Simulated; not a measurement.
# Current across vacuum gaps: Pb(111) / 4.75 Å vacuum / Pb(111) and others, part 2 of 2

Aim: how fast does the conductance fall with the vacuum gap, starting from Pb(111) / 4.75 Å vacuum / Pb(111)?

unnamed code; plane-wave DFT, PBEsol, PAW files; density and current solved under bias between two reservoirs (Landauer), atoms on ideal sites; PAW set soft_1.

So far, I/V at the lowest positive bias, per cell (G₀): step 2 (gap of 4.75 Å) 0.248.

## (3) Gap of 6.5 Å, plane to plane

The gap changes to 6.5 Å.

The cell differs from the one that the last finished run ended in (c 70.200 → 71.950 Å).

Contents of input.yaml:

```yaml
crystal:
  lattice:
    - [3.5007442523, 0.0, 0.0]
    - [-1.7503721261, 3.0317334546, 0.0]
    - [0.0, 0.0, 71.9502228287]
  atoms:
    - { symbol: Pb, position: [0.0, 0.0, 0.0972894833] }
    - { symbol: Pb, position: [0.3333333333, 0.6666666667, 0.1370161943] }
    - { symbol: Pb, position: [0.6666666667, 0.3333333333, 0.1767429054] }
    - { symbol: Pb, position: [0.0, 0.0, 0.2164696164] }
    - { symbol: Pb, position: [0.3333333333, 0.6666666667, 0.2561963275] }
    - { symbol: Pb, position: [0.6666666667, 0.3333333333, 0.2959230385] }
    - { symbol: Pb, position: [0.0, 0.0, 0.3356497496] }
    - { symbol: Pb, position: [0.3333333333, 0.6666666667, 0.3753764607] }
    - { symbol: Pb, position: [0.6666666667, 0.3333333333, 0.4151031717] }
    - { symbol: Pb, position: [0.0, 0.0, 0.4548298828] }
    - { symbol: Pb, position: [0.6666666667, 0.3333333333, 0.5451701172] }
    - { symbol: Pb, position: [0.0, 0.0, 0.5848968283] }
    - { symbol: Pb, position: [0.3333333333, 0.6666666667, 0.6246235393] }
    - { symbol: Pb, position: [0.6666666667, 0.3333333333, 0.6643502504] }
    - { symbol: Pb, position: [0.0, 0.0, 0.7040769615] }
    - { symbol: Pb, position: [0.3333333333, 0.6666666667, 0.7438036725] }
    - { symbol: Pb, position: [0.6666666667, 0.3333333333, 0.7835303836] }
    - { symbol: Pb, position: [0.0, 0.0, 0.8232570946] }
    - { symbol: Pb, position: [0.3333333333, 0.6666666667, 0.8629838057] }
    - { symbol: Pb, position: [0.6666666667, 0.3333333333, 0.9027105167] }
kpoints:
  mp_grid: { grid: [6, 6, 1] }
hamiltonian:
  xc: pbesol
  pseudopotentials: { kind: paw, paw: { folder: soft_1 }, xc_functional: pbe }
scf:
  occupations: { method: fermi_dirac, width: 0.1 }
  max_iter: 80
output:
  current_voltage:
    leads: [[4, 5], [14, 15]]
    bias: [0.6]
    kmesh: [14, 14]
    de: 0.036
    electrode_ends: [9, 10]
  write_potential: true
  write_density: true
  volumetric_format: npy
```

Command:

```sh
$ dft run input.yaml --threads 4 --pin off --max-ram 15360MiB --backend cpu --events-out ev --progress --plain --runs-dir out
```

Numbers of over 12 decimals in the logs are rounded to 6 here.

The log of the run:

```text
[...]
Crystal: 20 atoms, lattice volume = 763.631 Å³
Basis set: ecut = 420 eV, 14851 PW (Γ)
Bands: 168, of which v1, the nominal top of the filled ones, is band 140 counted from 1 (139 counted from 0)
Symmetry: 12 space group operations
[...]
k-points: 7 of 36
[...]
k-point 2: bands = [... 136 lower, 7.2839, 7.3000, 7.5028, 7.5051, 8.0403, 8.0589, 8.0738, 8.0813, ... 24 higher]
  k-point 6: bands = [... 136 lower, 5.9357, 5.9357, 6.3532, 6.3539, 6.3539, 6.3539, 6.6203, 6.6203, ... 24 higher]
--- Current–voltage curve ---
[...]
electrodes : end at 32.73 and 39.23 Å
  density    : 212 bands, filled at a thermal energy of 1.000e-1 eV; current at 300 K
[...]
At 0 V the conductance is 9.7629e-7 S, 9.1988e12 S/m².
[key lines of the parts left out:]
SCF converged after 9 iterations
Free energy (F): -235141.884057 eV
Fermi energy:    8.002839 eV
```

Wall time 4.3 min (4 threads of Arm Neoverse V1, shared host); peak memory 4 GiB.

Numbers from this step:

```
free energy                               : -235141.8841 eV
energy at zero smearing                   : -235141.6590 eV
Fermi energy                              : 8.003 eV
conductance at 0 V                        : 9.20e12 S/m²
conductance at 0 V per cell               : 0.01260 G₀
current at 0.6 V                          : 5.91e-7 A
voltage drop at 0.6 V                     : 0.5935 V
I/V at the lowest positive bias, per cell : 0.01271 G₀
```

Cell area 10.613 Å². The current through one cell, I by bias:

| bias (V) | current through one cell, I (μA) |
| --- | --- |
| 0.000 | 0 |
| 0.600 | 0.591 |

I/V at 0.6 V is 0.01271 G0 per cell, against 0.2483 at 4.75 Å.

## (4) Gap of 3.25 Å, plane to plane

The gap changes to 3.25 Å.

The cell differs from the one that the last finished run ended in (c 71.950 → 68.700 Å).

input.yaml, the sections that differ from step 3:

```yaml
crystal:
  lattice:
    - [3.5007442523, 0.0, 0.0]
    - [-1.7503721261, 3.0317334546, 0.0]
    - [0.0, 0.0, 68.7002228287]
  atoms:
    - { symbol: Pb, position: [0.0, 0.0, 0.1018919548] }
    - { symbol: Pb, position: [0.3333333333, 0.6666666667, 0.1434980166] }
    - { symbol: Pb, position: [0.6666666667, 0.3333333333, 0.1851040783] }
    - { symbol: Pb, position: [0.0, 0.0, 0.22671014] }
    - { symbol: Pb, position: [0.3333333333, 0.6666666667, 0.2683162018] }
    - { symbol: Pb, position: [0.6666666667, 0.3333333333, 0.3099222635] }
    - { symbol: Pb, position: [0.0, 0.0, 0.3515283253] }
    - { symbol: Pb, position: [0.3333333333, 0.6666666667, 0.393134387] }
    - { symbol: Pb, position: [0.6666666667, 0.3333333333, 0.4347404487] }
    - { symbol: Pb, position: [0.0, 0.0, 0.4763465105] }
    - { symbol: Pb, position: [0.6666666667, 0.3333333333, 0.5236534895] }
    - { symbol: Pb, position: [0.0, 0.0, 0.5652595513] }
    - { symbol: Pb, position: [0.3333333333, 0.6666666667, 0.606865613] }
    - { symbol: Pb, position: [0.6666666667, 0.3333333333, 0.6484716747] }
    - { symbol: Pb, position: [0.0, 0.0, 0.6900777365] }
    - { symbol: Pb, position: [0.3333333333, 0.6666666667, 0.7316837982] }
    - { symbol: Pb, position: [0.6666666667, 0.3333333333, 0.77328986] }
    - { symbol: Pb, position: [0.0, 0.0, 0.8148959217] }
    - { symbol: Pb, position: [0.3333333333, 0.6666666667, 0.8565019834] }
    - { symbol: Pb, position: [0.6666666667, 0.3333333333, 0.8981080452] }
# kpoints, hamiltonian, scf, output: as in step 3
```

The log of the run:

```text
[...]
Crystal: 20 atoms, lattice volume = 729.138 Å³
Basis set: ecut = 420 eV, 14155 PW (Γ)
Bands: 168, of which v1, the nominal top of the filled ones, is band 140 counted from 1 (139 counted from 0)
Symmetry: 12 space group operations
[...]
k-points: 7 of 36
[...]
k-point 2: bands = [... 136 lower, 7.6864, 7.9437, 8.0160, 8.1575, 8.4602, 8.5379, 8.7263, 8.8276, ... 24 higher]
  k-point 6: bands = [... 136 lower, 6.5063, 6.5128, 6.8291, 6.8291, 6.8641, 6.9470, 7.1826, 7.1826, ... 24 higher]
--- Current–voltage curve ---
[...]
electrodes : end at 32.73 and 35.98 Å
  density    : 212 bands, filled at a thermal energy of 1.000e-1 eV; current at 300 K
[...]
At 0 V the conductance is 8.1696e-5 S, 7.6975e14 S/m².
[key lines of the parts left out:]
SCF converged after 8 iterations
Free energy (F): -235142.292718 eV
Fermi energy:    8.579898 eV
```

It took 3.9 min on 4 threads; peak memory 3.8 GiB.

This step gave:

```yaml
free_energy: -235142.2927 eV
energy_at_zero_smearing: -235142.0739 eV
fermi_energy: 8.580 eV
conductance_at_0_v: 7.70e14 S/m²
conductance_at_0_v_per_cell: 1.054 G₀
current_at_0p6_v: 4.73e-5 A
voltage_drop_at_0p6_v: 0.2208 V
i_v_at_the_lowest_positive_bias_per_cell: 1.017 G₀
```

Cell area 10.613 Å². Current through one cell, I against bias:

| bias (V) | current through one cell, I (μA) |
| --- | --- |
| 0.000 | 0 |
| 0.600 | 47.3 |

I/V at 0.6 V is 1.017 G0 per cell, against 0.01271 at 6.5 Å.

By hand for the two widest gaps: β = ln(0.248/0.0127) / (6.5 − 4.75) Å = 1.70 Å⁻¹, and ħ²β²/8m = 0.9525 eV Å² × β² = 2.75 eV.

## (5) All levels side by side

Times are for 4 threads of Arm Neoverse V1, shared host. Results by setting:

| no. | gap (A, plane to plane) | I/V at the lowest positive bias, per cell (G₀) | current at 0.6 V (A) | time | memory (GiB) |
| --- | --- | --- | --- | --- | --- |
| 1 | 3.25 | 1.017 | 4.73e-5 | 3.9 min | 3.8 |
| 2 | 4.75 | 0.2483 | 1.15e-5 | 4.1 min | 4.2 |
| 3 | 6.5 | 0.01271 | 5.91e-7 | 4.3 min | 4.0 |

The runs together. Table of transmission per spin at 0 V, zone mean by energy, zero at the Fermi level:

| energy (eV) | 3.25 | 4.75 | 6.5 |
| --- | --- | --- | --- |
| -0.288 | 0.996 | 0.231 | 0.0103 |
| -0.252 | 0.998 | 0.234 | 0.0106 |
| -0.216 | 1.05 | 0.236 | 0.0109 |
| -0.180 | 1.06 | 0.239 | 0.0111 |
| -0.144 | 1.06 | 0.242 | 0.0114 |
| -0.108 | 1.05 | 0.244 | 0.0116 |
| -0.072 | 1.05 | 0.244 | 0.0118 |
| -0.036 | 1.06 | 0.250 | 0.0122 |
| 0.000 | 1.06 | 0.254 | 0.0126 |
| 0.036 | 1.05 | 0.258 | 0.0130 |
| 0.072 | 1.04 | 0.262 | 0.0134 |
| 0.108 | 1.07 | 0.270 | 0.0139 |
| 0.144 | 1.06 | 0.276 | 0.0143 |
| 0.180 | 1.05 | 0.285 | 0.0148 |
| 0.216 | 1.06 | 0.295 | 0.0154 |
| 0.252 | 1.07 | 0.304 | 0.0159 |
| 0.288 | 1.08 | 0.312 | 0.0164 |

## (6) Outcome

- I/V at 0.6 V, gap 3.25 Å: 1.017 G0 per cell
- I/V at 0.6 V, gap 4.75 Å: 0.2483 G0 per cell
- I/V at 0.6 V, gap 6.5 Å: 0.01271 G0 per cell
- decay constant β over all gaps: 1.36 Å⁻¹
- decay constant β between the two widest gaps: 1.70 Å⁻¹
- apparent barrier ħ²β²/8m from the widest gaps: 2.75 eV

What this shows: Between the two widest gaps the current (at 0.6 V) falls by a factor of 5.5 per ångström (β = 1.7 Å⁻¹), an apparent barrier of 2.7 eV. The gaps are counted from plane to plane of nuclei. Over all gaps β is 1.4 Å⁻¹, lower, since the current saturates towards contact (1.0 G0 per cell at 3.25 Å). An apparent barrier under the work function is expected while the two surface potentials overlap. At 0.6 V the share of the bias that falls between the cuts in the two leads rises from 37 % at 3.25 Å to 98.9 % at 6.5 Å. On every other k-point the current at 4.75 Å differs by up to 7.1 % (at 0.6 V), a sign, though no proof, that the mesh serves. Spin-orbit coupling is left out, which matters for Pb.

[Logs are printed without paths, hosts, clocks, repeated set-up lines and the standing remarks that a program may print on its own settings, such as how far it seeks lower states.]

[Hosts, paths, dates, database ids (printed as entryN), source tags and the programs' standing remarks are cut or masked in the printed files.]
